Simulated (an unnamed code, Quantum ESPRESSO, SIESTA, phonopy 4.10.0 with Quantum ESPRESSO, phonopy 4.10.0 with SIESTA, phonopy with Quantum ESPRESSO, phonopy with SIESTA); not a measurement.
# TlOs (Pm-3m): converging finite-displacement phonons

Wanted: convergence of finite-displacement phonons of TlOs (Pm-3m).

Method: DFT LDA, plane waves, GBRV ultrasoft pseudopotentials (first level), in Quantum ESPRESSO 7.5.

The structure was built from a prototype and need not be the compound's stable phase.

### 1. Starting point

It takes space group Pm-3m (No. 221, cubic). Conventional cell: a = 3.447 Å, b = 3.447 Å, c = 3.447 Å, α = 90.00°, β = 90.00°, γ = 90.00°. Nearest to Os lie 8 Tl at 2.98 Å. Tl has 8 Os at 2.98 Å nearest. Farther neighbours are not listed.

### 2. A first look

A cheap run with smearing and empty bands tells whether the crystal has a gap, which sets the smearing width and the k meshes later on.

This step: DFT LDA, scalar-relativistic, plane waves, PAW; PAW set soft_1 (unnamed code).

Contents of input.yaml:

```yaml
crystal:
  lattice:
    - [3.44667466, 0.0, 0.0]
    - [0.0, 3.44667466, 0.0]
    - [0.0, 0.0, 3.44667466]
  atoms:
    - { symbol: Os, position: [0.0, 0.0, 0.0] }
    - { symbol: Tl, position: [0.5, 0.5, 0.5] }
kpoints:
  mp_grid: { grid: [6, 6, 6] }
hamiltonian:
  xc: lda
  pseudopotentials: { kind: paw, paw: { folder: soft_1 }, xc_functional: pbe }
scf:
  occupations: { method: gaussian, width: 0.1 }
output:
  forces: true
  stress: true
  eigenvalues: true
```

The run is started by

```bash
$ dft run input.yaml --threads 4 --pin off --max-ram 9216MiB --backend cpu --events-out ev --progress --plain --runs-dir out
```

Numbers of over 12 decimals in the logs are rounded to 6 here.

The program printed:

```text
Engine: dft, x86_64-unknown-linux-gnu
Pseudopotentials: kind: paw
Pseudopotential: Os, paw, valence charge 16, recommended cutoff 420 eV (normal), soft_1/Os.paw
Pseudopotential: Tl, paw, valence charge 13, recommended cutoff 420 eV (normal), soft_1/Tl.paw
Functional definition: SPW92
  exchange = slater_x
  correlation = pw_c
Crystal: 2 atoms, lattice volume = 40.945 Å³
Basis set: ecut = 420 eV, 799 PW (Γ)
Bands: 19, of which v1, the nominal top of the filled ones, is band 15 counted from 1 (14 counted from 0)
Symmetry: 48 space group operations
Space group: Pm-3m (ITA 221), of the structure as read, at distance tolerance 3.4e-5 Å
k-points: 20 of 216
Non-local potential: Os, projectors of the file, l = 0: 3, l = 1: 2, l = 2: 2, l = 3: 1
Non-local potential: Tl, projectors of the file, l = 0: 2, l = 1: 2, l = 2: 2, l = 3: 1
[...]
E_ewald      = -3215.799898
  E_core_change = 0.221382  (= ΣΔE_core)
  E_smearing   = -0.016338  (= −TS)
  E_closure    = 0.000000  (closes the sum)
  Σ components = -22264.769090   (vs F -22264.769090, Δ=0.00e0)
--- Forces (eV/Å), atoms counted from 1 ---
  atom   1  Os    -0.00000000     0.00000000     0.00000000
  atom   2  Tl     0.00000000    -0.00000000     0.00000000
  max |Σ_I F_I| component: 1.81e-29 eV/Å
--- Stress (GPa, compression-positive) ---
      -22.927643       0.000000       0.000000
        0.000000     -22.927643       0.000000
        0.000000       0.000000     -22.927643
  P = ⅓ Tr σ = -22.9276 GPa (-229.276 kbar)
--- Band table (eV; the first three rows and the last of 20) ---
  k-point 0: bands = [... 11 lower, 13.2962, 15.4432, 15.4432, 15.4432, 19.5077, 19.5077, 19.5077, 21.1210]
  k-point 1: bands = [... 11 lower, 13.2562, 14.9043, 14.9043, 15.3940, 17.0611, 20.5909, 20.5909, 23.1772]
  k-point 2: bands = [... 11 lower, 13.1742, 14.1629, 14.1629, 15.2958, 16.0053, 22.9549, 22.9549, 24.1131]
  k-point 19: bands = [... 11 lower, 11.8016, 12.7728, 16.1680, 16.1680, 18.8288, 19.9138, 19.9138, 19.9138]
[key lines of the parts left out:]
SCF converged after 7 iterations
Free energy (F): -22264.769090 eV
Fermi energy:    15.220244 eV
```

Wall time 0.49 s (4 threads of Intel Xeon Platinum 8175M at 2.50GHz (Skylake/Cascade Lake), shared host); peak memory 0.35 GiB.

Worked out from the results:

```yaml
pressure: -22.93 GPa
volume_per_atom: 20.47 Å³
gap_on_the_k_mesh: 0 eV
```

No gap opens on this mesh, so smearing is kept; the start stands at -23 GPa.

### 3. Relaxing the cell, Quantum ESPRESSO LDA

A level has its own equilibrium cell, which is sought here; levels that aren't relaxed below take the first one's cell. Plane waves with GBRV ultrasoft potentials: the basis doesn't move with the atoms and converges with the cutoff.

This step: DFT LDA, plane waves, GBRV ultrasoft pseudopotentials (Quantum ESPRESSO 7.5).

Contents of relax.py:

```python
import os
import numpy as np
from ase.io import read, write
from ase.calculators.espresso import Espresso, EspressoProfile
from ase.constraints import FixSymmetry
from ase.optimize import BFGS
from ase.filters import FrechetCellFilter

def calculator(label):
    return Espresso(profile=EspressoProfile(command='mpirun -n 4 pw.x -nk 4', pseudo_dir=os.path.abspath('pseudo')), directory=label,
                    pseudopotentials={'Os': 'Os.upf', 'Tl': 'Tl.upf'}, kpts=(12, 12, 12),
                    input_data=dict(ecutwfc=54.0, ecutrho=324.0, occupations='smearing', smearing='fd', degauss=0.00735, conv_thr=1e-10,
                                    mixing_beta=0.7, electron_maxstep=200, tprnfor=True, tstress=True))

atoms = read('POSCAR')
atoms.set_constraint(FixSymmetry(atoms, symprec=1e-3))
atoms.calc = calculator('relax')
opt = BFGS(FrechetCellFilter(atoms), trajectory='relax.traj')
if not opt.run(fmax=0.002, steps=80):
    raise RuntimeError('relaxation not converged')
print('cell', atoms.cell.cellpar().round(4), 'volume per atom', round(atoms.get_volume() / len(atoms), 4))
```

Contents of POSCAR:

```
Os Tl
 1.0000000000000000
     3.4466746599999998    0.0000000000000000    0.0000000000000000
     0.0000000000000000    3.4466746599999998    0.0000000000000000
     0.0000000000000000    0.0000000000000000    3.4466746599999998
 Os  Tl 
   1   1
Direct
  0.0000000000000000  0.0000000000000000  0.0000000000000000
  0.5000000000000000  0.5000000000000000  0.5000000000000000
```

The run is started by

```bash
$ python relax.py
```

The program printed:

```text
[clock times left out]
Step          Energy          fmax
BFGS:    0    -4672.674257        2.916916
BFGS:    1    -4672.986395        2.131978
BFGS:    2    -4673.189130        1.168437
BFGS:    3    -4673.248635        0.221219
BFGS:    4    -4673.250026        0.017993
BFGS:    5    -4673.249963        0.000564
cell [ 3.2432  3.2432  3.2432 90.     90.     90.    ] volume per atom 17.0559
```

Hardware: 4 MPI ranks.

The steps of the relaxation:

```csv
step,energy less that of the first step (eV),volume (Å³)
1,0.0000,40.95
2,-0.3121,38.46
3,-0.5149,32.46
4,-0.5744,34.47
5,-0.5758,34.14
6,-0.5757,34.11
```

```csv
"conventional cell, symmetrised",before,after,change
a (Å),3.447,3.243,-5.9 %
b (Å),3.447,3.243,-5.9 %
c (Å),3.447,3.243,-5.9 %
volume (Å³/atom),20.47,17.06,-16.7 %
```

Final coordinates:

```
Os Tl
1.0
     3.24316    0.00000    0.00000
     0.00000    3.24316    0.00000
     0.00000    0.00000    3.24316
Os Tl
1 1
Direct
  0.00000 0.00000 0.00000
  0.50000 0.50000 0.50000
```

Worked out from the results:

| Item | Value |
| --- | --- |
| volume per atom | 17.06 Å³ |

The cutoff is raised for this step, since the stress converges more slowly than the forces and a low one would shrink the cell.

### 4. Forces on displaced atoms, Quantum ESPRESSO LDA (own cell)

At the zone centre all cells move alike, so single atoms of the unit cell are moved, by 0.02 Å along the few directions that symmetry leaves unlike. A plane-wave run of another program serves as the yardstick of the series.

Contents of forces.py:

```python
import os
import numpy as np
from ase.io import read, write
from ase.calculators.espresso import Espresso, EspressoProfile
from glob import glob

def calculator(label):
    return Espresso(profile=EspressoProfile(command='mpirun -n 4 pw.x -nk 4', pseudo_dir=os.path.abspath('pseudo')), directory=label,
                    pseudopotentials={'Os': 'Os.upf', 'Tl': 'Tl.upf'}, kpts=(12, 12, 12),
                    input_data=dict(ecutwfc=40.0, ecutrho=240.0, occupations='smearing', smearing='fd', degauss=0.00735, conv_thr=1e-10,
                                    mixing_beta=0.7, electron_maxstep=200, tprnfor=True, tstress=False))

forces = []
for name in sorted(glob('POSCAR-*')):
    atoms = read(name, format='vasp')
    atoms.calc = calculator(name.replace('POSCAR', 'disp'))
    forces.append(atoms.get_forces())
    print(name, 'energy', round(atoms.get_potential_energy(), 6), 'eV  largest force', round(float(abs(forces[-1]).max()), 5), 'eV/A', flush=True)
np.save('forces.npy', np.array(forces))
```

Contents of POSCAR:

```
Os Tl
 1.0000000000000000
     3.2431568999999989    0.0000000000000000    0.0000000000000000
     0.0000000000000000    3.2431568999999989    0.0000000000000000
     0.0000000000000000    0.0000000000000000    3.2431568999999989
 Os  Tl 
   1   1
Direct
  0.0000000000000000  0.0000000000000000  0.0000000000000000
  0.5000000000000000  0.5000000000000000  0.5000000000000000
```

Contents of displace.py:

```python
import phonopy
from phonopy.interface.calculator import read_crystal_structure, write_supercells_with_displacements

cell, info = read_crystal_structure('POSCAR', interface_mode='vasp')
ph = phonopy.Phonopy(cell, supercell_matrix=[1, 1, 1], primitive_matrix='P')
ph.generate_displacements(distance=0.02)
write_supercells_with_displacements('vasp', ph.supercell, ph.supercells_with_displacements)
ph.save('phonopy_disp.yaml')
print(len(ph.supercells_with_displacements), 'displaced supercells of', len(ph.supercell), 'atoms')
```

The run is started by

```bash
$ python displace.py
$ python forces.py
```

The program printed:

```text
POSCAR-001 energy -4673.203149 eV  largest force 0.17109 eV/A
POSCAR-002 energy -4673.203267 eV  largest force 0.17108 eV/A
```

The largest force component is 0.17 eV/Å. The forces are taken at 40 Ry, well under the cutoff of the relaxation, so they carry a larger basis error.

### 5. Force constants by phonopy, Quantum ESPRESSO LDA (own cell)

Forces over shifts give the constants, symmetry fills in the rest, and the drift of the forces is removed so that the acoustic modes vanish at Γ.

Contents of phonons.py:

```python
import numpy as np
import phonopy

ph = phonopy.load('phonopy_disp.yaml', produce_fc=False, is_nac=False)
f = np.load('forces.npy')
ph.forces = f - f.mean(axis=1, keepdims=True)
ph.produce_force_constants()
ph.symmetrize_force_constants()
ph.run_qpoints([[0, 0, 0]])
print('THz', np.round(ph.qpoints.frequencies[0], 3))
ph.set_irreps([0, 0, 0], degeneracy_tolerance=0.05)
ph.show_irreps()
```

The run is started by

```bash
$ python phonons.py
```

The program printed:

```text
THz [-0.    -0.     0.     4.606  4.606  4.606]

-------------------------------
  Irreducible representations
-------------------------------
q-point: [0. 0. 0.]
Point group: m-3m
Point group at q-point: m-3m

Original rotation matrices:

     1         2         3         4         5         6
 --------  --------  --------  --------  --------  --------
  1  0  0  -1  0  0   0 -1  0   0  1  0  -1  0  0   1  0  0
  0  1  0   0 -1  0   1  0  0  -1  0  0   0 -1  0   0  1  0
  0  0  1   0  0 -1   0  0  1   0  0 -1   0  0  1   0  0 -1

     7         8         9        10        11        12
 --------  --------  --------  --------  --------  --------
  0  1  0   0 -1  0   1  0  0  -1  0  0   0 -1  0   0  1  0
 -1  0  0   1  0  0   0 -1  0   0  1  0  -1  0  0   1  0  0
  0  0  1   0  0 -1   0  0 -1   0  0  1   0  0 -1   0  0  1

    13        14        15        16        17        18
 --------  --------  --------  --------  --------  --------
 -1  0  0   1  0  0   0  1  0   0 -1  0   0  0  1   0  0 -1
  0  1  0   0 -1  0   1  0  0  -1  0  0   1  0  0  -1  0  0
  0  0 -1   0  0  1   0  0 -1   0  0  1   0  1  0   0 -1  0

    19        20        21        22        23        24
 --------  --------  --------  --------  --------  --------
  0  0  1   0  0 -1   0  0  1   0  0 -1   0  0  1   0  0 -1
  0 -1  0   0  1  0  -1  0  0   1  0  0   0  1  0   0 -1  0
  1  0  0  -1  0  0   0 -1  0   0  1  0  -1  0  0   1  0  0

    25        26        27        28        29        30
 --------  --------  --------  --------  --------  --------
  0  0 -1   0  0  1   0  0 -1   0  0  1   0  0 -1   0  0  1
  1  0  0  -1  0  0   0 -1  0   0  1  0  -1  0  0   1  0  0
  0 -1  0   0  1  0  -1  0  0   1  0  0   0  1  0   0 -1  0

    31        32        33        34        35        36
 --------  --------  --------  --------  --------  --------
  0  0 -1   0  0  1   0  1  0   0 -1  0   1  0  0  -1  0  0
[...]
37        38        39        40        41        42
 --------  --------  --------  --------  --------  --------
[...]
43        44        45        46        47        48
 --------  --------  --------  --------  --------  --------
[...]
Transformation matrix:

 1.000  0.000  0.000
 0.000  1.000  0.000
 0.000  0.000  1.000

Rotation matrices after transformation matrix:

     E         i        C4        S4       C4^2       sgh
 --------  --------  --------  --------  --------  --------
[...]
C4        S4       C4^2       sgh       C2        sgd
 --------  --------  --------  --------  --------  --------
[...]
C4^2       sgh       C2        sgd       C3        S6
 --------  --------  --------  --------  --------  --------
[...]
C2        sgd       C3        S6        C4        S4
 --------  --------  --------  --------  --------  --------
[...]
C3        S6        C2        sgd       C3        S6
 --------  --------  --------  --------  --------  --------
[...]
C4        S4        C3        S6        C4        S4
 --------  --------  --------  --------  --------  --------
[...]
0  1  0   0 -1  0   0  0  1   0  0 -1   0  0  1   0  0 -1
  1  0  0  -1  0  0   1  0  0  -1  0  0   0 -1  0   0  1  0

    C3        S6        C2        sgd       C3        S6
 --------  --------  --------  --------  --------  --------
  0 -1  0   0  1  0  -1  0  0   1  0  0   0 -1  0   0  1  0
  0  0  1   0  0 -1   0  0  1   0  0 -1   0  0 -1   0  0  1
 -1  0  0   1  0  0   0  1  0   0 -1  0   1  0  0  -1  0  0

    C2        sgd       C3        S6        C4        S4
 --------  --------  --------  --------  --------  --------
 -1  0  0   1  0  0   0  1  0   0 -1  0   1  0  0  -1  0  0
  0  0 -1   0  0  1   0  0 -1   0  0  1   0  0 -1   0  0  1
  0 -1  0   0  1  0  -1  0  0   1  0  0   0  1  0   0 -1  0

Character table:

  1 (  -0.000): T1u
    ( 3,   0.0) ( 3, 180.0) ( 1,   0.0) ( 1, 180.0) ( 1, 180.0) ( 1,   0.0)
    ( 1,   0.0) ( 1, 180.0) ( 1, 180.0) ( 1,   0.0) ( 1, 180.0) ( 1,   0.0)
    ( 1, 180.0) ( 1,   0.0) ( 1, 180.0) ( 1,   0.0) ( 0,   0.0) ( 0,   0.0)
    ( 1, 180.0) ( 1,   0.0) ( 0,   0.0) ( 0,   0.0) ( 1,   0.0) ( 1, 180.0)
    ( 0,   0.0) ( 0,   0.0) ( 1, 180.0) ( 1,   0.0) ( 0,   0.0) ( 0,   0.0)
    ( 1,   0.0) ( 1, 180.0) ( 0,   0.0) ( 0,   0.0) ( 1,   0.0) ( 1, 180.0)
    ( 0,   0.0) ( 0,   0.0) ( 1, 180.0) ( 1,   0.0) ( 0,   0.0) ( 0,   0.0)
    ( 1, 180.0) ( 1,   0.0) ( 0,   0.0) ( 0,   0.0) ( 1,   0.0) ( 1, 180.0)

  4 (   4.606): T1u
    ( 3,   0.0) ( 3, 180.0) ( 1,   0.0) ( 1, 180.0) ( 1, 180.0) ( 1,   0.0)
    ( 1,   0.0) ( 1, 180.0) ( 1, 180.0) ( 1,   0.0) ( 1, 180.0) ( 1,   0.0)
    ( 1, 180.0) ( 1,   0.0) ( 1, 180.0) ( 1,   0.0) ( 0,   0.0) ( 0,   0.0)
    ( 1, 180.0) ( 1,   0.0) ( 0,   0.0) ( 0,   0.0) ( 1,   0.0) ( 1, 180.0)
    ( 0,   0.0) ( 0,   0.0) ( 1, 180.0) ( 1,   0.0) ( 0,   0.0) ( 0,   0.0)
    ( 1,   0.0) ( 1, 180.0) ( 0,   0.0) ( 0,   0.0) ( 1,   0.0) ( 1, 180.0)
    ( 0,   0.0) ( 0,   0.0) ( 1, 180.0) ( 1,   0.0) ( 0,   0.0) ( 0,   0.0)
    ( 1, 180.0) ( 1,   0.0) ( 0,   0.0) ( 0,   0.0) ( 1,   0.0) ( 1, 180.0)
```

Numbers from this step:

```
highest optical zone-centre mode (no LO-TO term) : 153.7 cm⁻¹
lowest optical zone-centre mode                  : 153.7 cm⁻¹
```

No LO-TO term; unit eigenvectors of the mass-weighted matrix. Modes at Γ, with each element's share of the kinetic energy:

```csv
mode,frequency (cm⁻¹),symmetry,Os %,Tl %
1,0.0,T1u,48,52
2,0.0,T1u,48,52
3,0.0,T1u,48,52
4,153.7,T1u,52,48
5,153.7,T1u,52,48
6,153.7,T1u,52,48
```

Displacements in mode 4 (153.7 cm⁻¹), the largest set to 1:
```
Os1  0.00  0.00  1.00
Tl2  0.00  0.00 -0.93
```

The lowest optical mode at Γ lies at 154 cm⁻¹.

### 6. Forces on displaced atoms, basis TZP

Each added shell lets the density follow the moving atom better, at a higher cost. Strictly confined atomic orbitals (TZP) keep the basis small; forces then carry an error of the basis and a ripple from the real-space grid.

This step: DFT LDA, numerical atomic orbitals (TZP), PseudoDojo norm-conserving pseudopotentials converted to PSML (SIESTA 5.4.2).

Contents of forces.py:

```python
import os
import numpy as np
from ase.io import read, write
from ase.units import Rydberg
from ase.calculators.siesta import Siesta
from ase.calculators.siesta.parameters import Species
from glob import glob

def calculator(label):
    return Siesta(label='siesta', directory=label, command='mpirun -n 4 siesta < PREFIX.fdf > PREFIX.out', xc='PW92', basis_set='TZP',
                  energy_shift=0.005 * Rydberg, mesh_cutoff=800 * Rydberg, spin='non-polarized', pseudo_path=os.path.abspath('pseudo'), symlink_pseudos=True,
                  species=[Species(symbol=e, basis_set='TZP', pseudopotential=e + '.psml') for e in ['Os', 'Tl']],
                  fdf_arguments={'kgrid.MonkhorstPack': ['14 0 0 0.0', '0 14 0 0.0', '0 0 14 0.0'], 'SCF.DM.Tolerance': 1e-6, 'MaxSCFIterations': 200, 'SCF.MustConverge': True,
                                 'ElectronicTemperature': '0.1 eV', 'SCF.Mixer.Weight': 0.2, 'SCF.Mixer.History': 8, 'Diag.ParallelOverK': True,
                                 'Grid.CellSampling': ['0.5 0.5 0.0', '0.5 0.0 0.5', '0.0 0.5 0.5']})

forces = []
for name in sorted(glob('POSCAR-*')):
    atoms = read(name, format='vasp')
    atoms.calc = calculator(name.replace('POSCAR', 'disp'))
    forces.append(atoms.get_forces())
    print(name, 'energy', round(atoms.get_potential_energy(), 6), 'eV  largest force', round(float(abs(forces[-1]).max()), 5), 'eV/A', flush=True)
np.save('forces.npy', np.array(forces))
```

POSCAR is that of step 4.

displace.py is that of step 4.

The run is started by

```bash
$ python displace.py
$ python forces.py
```

The program printed:

```text
POSCAR-001 energy -4403.61214 eV  largest force 0.19022 eV/A
POSCAR-002 energy -4403.612127 eV  largest force 0.18956 eV/A
```

Hardware: 4 MPI ranks.

The largest force component is 0.19 eV/Å.

### 7. From forces to phonons, basis TZP

phonons.py is that of step 5.

The run is started by

```bash
$ python phonons.py
```

The program printed:

```text
THz [-0.   -0.    0.    4.85  4.85  4.85]

-------------------------------
  Irreducible representations
-------------------------------
q-point: [0. 0. 0.]
Point group: m-3m
Point group at q-point: m-3m

Original rotation matrices:

     1         2         3         4         5         6
 --------  --------  --------  --------  --------  --------
  1  0  0  -1  0  0   0 -1  0   0  1  0  -1  0  0   1  0  0
  0  1  0   0 -1  0   1  0  0  -1  0  0   0 -1  0   0  1  0
  0  0  1   0  0 -1   0  0  1   0  0 -1   0  0  1   0  0 -1

     7         8         9        10        11        12
 --------  --------  --------  --------  --------  --------
[...]
13        14        15        16        17        18
 --------  --------  --------  --------  --------  --------
[...]
37        38        39        40        41        42
[...]
43        44        45        46        47        48
[...]
Transformation matrix:

 1.000  0.000  0.000
 0.000  1.000  0.000
 0.000  0.000  1.000

Rotation matrices after transformation matrix:

[...]
C4        S4       C4^2       sgh       C2        sgd
[...]
C4^2       sgh       C2        sgd       C3        S6
[...]
C2        sgd       C3        S6        C4        S4
[...]
C3        S6        C2        sgd       C3        S6
[...]
C4        S4        C3        S6        C4        S4
[...]
C3        S6        C2        sgd       C3        S6
 --------  --------  --------  --------  --------  --------
[...]
C2        sgd       C3        S6        C4        S4
 --------  --------  --------  --------  --------  --------
[...]
0  0 -1   0  0  1   0  0 -1   0  0  1   0  0 -1   0  0  1
  0 -1  0   0  1  0  -1  0  0   1  0  0   0  1  0   0 -1  0

Character table:

  1 (  -0.000): T1u
    ( 3,   0.0) ( 3, 180.0) ( 1,   0.0) ( 1, 180.0) ( 1, 180.0) ( 1,   0.0)
    ( 1,   0.0) ( 1, 180.0) ( 1, 180.0) ( 1,   0.0) ( 1, 180.0) ( 1,   0.0)
    ( 1, 180.0) ( 1,   0.0) ( 1, 180.0) ( 1,   0.0) ( 0,   0.0) ( 0,   0.0)
[...]
4 (   4.850): T1u
[...]
( 0,   0.0) ( 0,   0.0) ( 1, 180.0) ( 1,   0.0) ( 0,   0.0) ( 0,   0.0)
    ( 1, 180.0) ( 1,   0.0) ( 0,   0.0) ( 0,   0.0) ( 1,   0.0) ( 1, 180.0)
```

The highest optical mode goes from 154 cm⁻¹ in the first run to 162 cm⁻¹ in the same cell.

### 8. Side by side: Quantum ESPRESSO LDA GBRV ultrasoft 40 (own cell) and SIESTA LDA TZP

Both runs label their modes, so like is set beside like.

Worked out from the results:

- root-mean-square difference: 8.14 cm⁻¹
- largest difference: 8.14 cm⁻¹

Optical modes, paired by symmetry label. Frequencies side by side, by row:

```csv
q (reciprocal lattice),mode,Quantum ESPRESSO LDA GBRV ultrasoft 40 (own cell) (cm⁻¹),SIESTA LDA TZP (cm⁻¹)
0 0 0,4,153.7,161.8
0 0 0,5,153.7,161.8
0 0 0,6,153.7,161.8
```

The largest difference on the solved modes is 8.1 cm⁻¹, 5.3 % of the first level's highest frequency, on a mode that goes from 154 to 162 cm⁻¹.

(Continued in part 2 of 3.)

[Host names and launcher messages were left out of these logs when they were recorded.]

[Logs are printed without paths, hosts, clocks, repeated set-up lines and the standing remarks that a program may print on its own settings, such as how far it seeks lower states.]

[Hosts, paths, dates, database ids (printed as entryN), source tags and the programs' standing remarks are cut or masked in the printed files.]
